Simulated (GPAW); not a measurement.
## Ti2COS MXene monolayer: simulated STM images

Wanted: filled- and empty-state images of Ti2COS MXene monolayer, with its work function.

Method: GPAW, PAW setups; layer in a repeated cell with vacuum, relaxation of atoms and in-plane cell, in the first sound run; inputs show where later runs differ, in GPAW 26.7.0.

## Step 1: The structure

The cell holds 5 atoms: 1 S, 2 Ti, 1 C and 1 O. Its edges and angles: a = 3.100 Å, b = 3.100 Å, c = 19.276 Å, α = 90.0°, β = 90.0°, γ = 120.0°. Vacuum lies along c.

## Step 2: Relaxation

The atoms are relaxed first, since the surface dipole, and with it the work function, follows the positions of the outer layers.

Input file run.py:

```python
import json
import numpy as np
from ase import Atoms
from ase.filters import FrechetCellFilter
from ase.optimize import BFGS
from gpaw import GPAW, PW

slab = Atoms(
    ['S', 'Ti', 'C', 'Ti', 'O'],
    positions=[
        [-0.00000, 1.78992, 7.00000],
        [1.55012, 0.89496, 8.73097],
        [0.00000, 0.00000, 9.95425],
        [-0.00000, 1.78992, 11.17752],
        [1.55012, 0.89496, 12.27578]],
    cell=[[3.10024, 0.0, 0.0], [-1.55012, 2.68489, 0.0], [0.0, 0.0, 19.2758]],
    pbc=[True, True, True])

slab.calc = GPAW(mode=PW(600), xc='PBE', kpts={'size': (12, 12, 1), 'gamma': True},
                 occupations={'name': 'fermi-dirac', 'width': 0.05}, nbands='160%',
                 convergence={'density': 1e-05}, maxiter=200,
                 symmetry={'tolerance': 1e-3}, txt='slab.txt')
result = {}
# The in-plane cell is free; stress needs a cell that repeats along all three vectors
path = []
opt = BFGS(FrechetCellFilter(slab, mask=[1, 1, 0, 0, 0, 1]), maxstep=0.2)
opt.attach(lambda: path.append((slab.get_potential_energy(), slab.positions.tolist(), slab.get_forces().tolist())))
result['relaxed'] = bool(opt.run(fmax=0.02, steps=45))
result['path'] = path
result['cell'] = slab.cell.tolist()
print('in-plane lattice', slab.cell.cellpar().round(4)[[0, 1, 5]])
energy = slab.get_potential_energy()
fermi = slab.calc.get_fermi_level()
v = slab.calc.get_electrostatic_potential().mean((0, 1)) - fermi
n = slab.calc.get_pseudo_density().mean((0, 1))
L = slab.cell[2, 2]
z = np.arange(len(v)) * L / len(v)
low, high = slab.positions[:, 2].min(), slab.positions[:, 2].max()
below, above = np.interp([low - 4.8, high + 4.8], z, v)
slopes = [np.interp(x, z, np.gradient(v, z)) for x in (low - 4.8, high + 4.8)]
eps = np.array([[slab.calc.get_eigenvalues(k, s) for k in range(len(slab.calc.get_ibz_k_points()))]
                for s in range(slab.calc.get_number_of_spins())]) - fermi
top, bottom = eps[eps < 0].max(), eps[eps > 0].min()
dipole = slab.get_dipole_moment()[2]
print(f'energy {energy:.4f} eV, Fermi level {fermi:.4f} eV, dipole {dipole:.5f} e A')
print(f'potential 4.8 A off the faces, from the Fermi level: lower {below:.4f} eV, upper {above:.4f} eV')
print(f'slope of the potential there: lower {slopes[0]:.5f}, upper {slopes[1]:.5f} eV/A')
print(f'nearest levels on the mesh: {top:.4f} and {bottom:.4f} eV')
print('magnetic moment', round(slab.get_magnetic_moment(), 3))
result.update(energy=energy, fermi=fermi, dipole=dipole, below=below, above=above, slopes=slopes, edges=[top, bottom],
              z=z.tolist(), v=v.tolist(), n=n.tolist(), positions=slab.positions.tolist(),
              forces=slab.get_forces(apply_constraint=False).tolist(), moments=slab.get_magnetic_moments().tolist())
json.dump(result, open('result.json', 'w'))
```

The run is started by

```bash
$ OMP_NUM_THREADS=1 OPENBLAS_NUM_THREADS=1 python run.py
```

The log of the run:

```text
Step          Energy          fmax
BFGS:    0      -38.916601        3.435388
BFGS:    1      -39.170904        1.777795
BFGS:    2      -39.300043        0.532107
BFGS:    3      -39.306765        0.400683
BFGS:    4      -39.324069        0.240967
BFGS:    5      -39.325909        0.180102
BFGS:    6      -39.329042        0.095641
BFGS:    7      -39.330109        0.083262
BFGS:    8      -39.333995        0.088589
BFGS:    9      -39.335729        0.050461
BFGS:   10      -39.336200        0.009753
in-plane lattice [  3.0938   3.0938 120.    ]
energy -39.3318 eV, Fermi level -0.3732 eV, dipole 0.02574 e A
potential 4.8 A off the faces, from the Fermi level: lower 5.8526 eV, upper 5.7160 eV
slope of the potential there: lower 0.02908, upper 0.02948 eV/A
nearest levels on the mesh: -0.0537 and 0.0396 eV
magnetic moment 0.0
```

Wall time 15 min (1 thread of Arm Neoverse V1, shared host); peak memory 0.4 GiB.

This run has no spin polarisation, although Ti can carry a moment.

This step gave:

| Item | Value |
| --- | --- |
| dipole along the normal | 0.02574 e·Å |
| levels nearest the Fermi level on the mesh | -0.05370, 0.03956 eV from the Fermi level |

The electrostatic potential energy of an electron (without an applied field's), less the Fermi level, planar mean oscillates, so the rows of the table below give means over windows of 0.5 Å about each position, cut where the curve ends. Its maxima inside the range that stand out by 2 % of the span (Å: eV): 7.92: -4.22, 9.47: -6.59, 10.41: -5.07, 11.79: -11.9. Its minima: 7.14: -19.5, 8.69: -17.5, 9.90: -11.2, 11.27: -18.3, 12.05: -13.0.

The electrostatic potential energy of an electron (without an applied field's), less the Fermi level, planar mean by z; means over each step:

```
z (Å)  electrostatic potential energy of an electron (without an applied field's), less the Fermi level, planar mean (eV)
  0.0                                                                                                                5.79
  0.5                                                                                                                5.80
  1.0                                                                                                                5.81
  1.5                                                                                                                5.83
  2.0                                                                                                                5.84
  2.5                                                                                                                5.86
  3.0                                                                                                                5.87
  3.5                                                                                                                5.89
  4.0                                                                                                                5.90
  4.5                                                                                                                5.90
  5.0                                                                                                                5.86
  5.5                                                                                                                5.60
  6.0                                                                                                                4.23
  6.5                                                                                                               -2.02
  7.0                                                                                                               -16.0
  7.5                                                                                                               -10.4
  8.0                                                                                                               -5.46
  8.5                                                                                                               -14.2
  9.0                                                                                                               -13.5
  9.5                                                                                                               -7.57
 10.0                                                                                                               -9.54
 10.5                                                                                                               -6.10
 11.0                                                                                                               -14.4
 11.5                                                                                                               -15.5
 12.0                                                                                                               -12.1
 12.5                                                                                                               -2.48
 13.0                                                                                                                4.25
 13.5                                                                                                                5.39
 14.0                                                                                                                5.59
 14.5                                                                                                                5.64
 15.0                                                                                                                5.66
 15.5                                                                                                                5.67
 16.0                                                                                                                5.69
 16.5                                                                                                                5.70
 17.0                                                                                                                5.72
 17.5                                                                                                                5.73
 18.0                                                                                                                5.75
 18.5                                                                                                                5.76
 19.0                                                                                                                5.78
```

Pseudo valence density, planar mean against z:

```
z (Å)  pseudo valence density, planar mean (e/Å³)
 0.00                                           0
 0.52                                           0
 1.03                                           0
 1.55                                           0
 2.07                                           0
 2.58                                      1.9e-6
 3.10                                      9.8e-6
 3.61                                      4.6e-5
 4.13                                      2.3e-4
 4.65                                     0.00113
 5.16                                     0.00589
 5.68                                      0.0314
 6.20                                       0.154
 6.71                                       0.419
 7.23                                       0.444
 7.74                                       0.447
 8.26                                       0.692
 8.78                                        1.47
 9.29                                       0.631
 9.81                                       0.523
10.33                                       0.470
10.84                                       0.810
11.36                                        1.47
11.88                                       0.960
12.39                                       0.678
12.91                                       0.124
13.42                                      0.0179
13.94                                     0.00279
14.46                                      4.6e-4
14.97                                      7.9e-5
15.49                                      1.4e-5
16.01                                      2.9e-6
16.52                                           0
17.04                                           0
17.55                                           0
18.07                                           0
18.59                                           0
19.10                                           0
```

The relaxation lowered the energy of the cell by 0.421 eV (energies extrapolated to zero smearing; the optimiser's log prints free energies). The largest force left on a free atom is 0.0098 eV/Å.

(Part 1 of 2 ends here.)

[Logs are printed without paths, hosts, clocks, repeated set-up lines and the standing remarks that a program may print on its own settings, such as how far it seeks lower states.]

[Hosts, paths, dates, database ids (printed as entryN), source tags and the programs' standing remarks are cut or masked in the printed files.]
